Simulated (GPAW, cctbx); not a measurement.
## SnTe under hydrostatic strain (PBE): the 020 structure factor

Question: how do the X-ray and electron structure factors of 020 follow the lattice constant, and does the bonding part keep its size?

SnTe (Fm-3m, 8 atoms in the cube) is run at 7 fixed lattice constants; settings at the smallest: PBE, 600 eV, 6×6×6 k-points, Fermi–Dirac width 0.02 eV. All densities: GPAW, PBE, all-electron density rebuilt from PAW, static atoms, no spin–orbit coupling; “free” means superposed spherical PBE atoms. F and V are absolute values.

| a (Å) | d (Å) | F free (e) | F crystal (e) | ΔF (e) | V free (V) | V crystal (V) | Δρ at the bond midpoint (e/Å³) |
| --- | --- | --- | --- | --- | --- | --- | --- |
| 6.1536 | 3.0768 | 346.42 | 346.65 | +0.23 | 11.467 | 11.424 | +0.04 |
| 6.2497 | 3.1248 | 347.69 | 347.90 | +0.20 | 11.058 | 11.020 | +0.04 |
| 6.3331 | 3.1665 | 348.76 | 348.95 | +0.18 | 10.718 | 10.684 | +0.04 |
| 6.4100 | 3.2050 | 349.73 | 349.91 | +0.17 | 10.416 | 10.385 | +0.03 |
| 6.5767 | 3.2883 | 351.76 | 351.88 | +0.13 | 9.799 | 9.777 | +0.03 |
| 6.6664 | 3.3332 | 352.81 | 352.90 | +0.10 | 9.487 | 9.470 | +0.03 |

**Problem.** Fit |V(020)| of the crystal against a and predict it at a = 6.4933 Å.

Take x = a − 6.4. Least squares by hand for |V| = A + B·x, n = 6: Σx = -0.01050, Σy = 62.7600, Σx² = 0.190071, Σxy = -0.8317. B = (nΣxy − ΣxΣy)/(nΣx² − (Σx)²) = -3.7982, A = (Σy − BΣx)/n = 10.4534. Residuals: +0.035, -0.004, -0.023, -0.030, -0.005, +0.028 V.

At x = 0.0933 the line gives 10.099 V.

A parabola through the same points has an x² coefficient of +0.9391 (r.m.s. residual 0.000, against 0.024 for the line) and gives 10.075 V.

The withheld run gives 10.075 V: the line misses by +0.024 and the parabola by 0.000 V, on a range of 1.954 V across the series. Its full row: a (Å) 6.4933, d (Å) 3.2466, F free (e) 350.76, F crystal (e) 350.91, ΔF (e) +0.15, V free (V) 10.102, V crystal (V) 10.075, Δρ at the bond midpoint (e/Å³) +0.03.

|V| falls by 0.243 V, or 2.3 %, for each per cent of expansion. The bonding part ΔF goes from +0.23 e at the smallest cell to +0.10 e at the largest, so it shrinks as the cell expands. In V it is worth -0.4 to -0.2 %.

Measured cost of this study's runs, whether or not they are used above (SnTe), on shared hosts:

| program | run | level | atoms | k-mesh | cutoff | hardware | runs | wall time |
| --- | --- | --- | --- | --- | --- | --- | --- | --- |
| GPAW | SCF and density | PBE | 2 | 6×6×6 | 600 eV | 4 MPI ranks of Arm Neoverse N1 | 7 | 8.7 to 24 s each |
| cctbx | structure factors | – | – | – | – | 1 thread of Arm Neoverse N1 | 7 | 0.43 to 0.89 s each |

Each time is that of one step. Some steps read the files of earlier runs, which need not all be listed here.
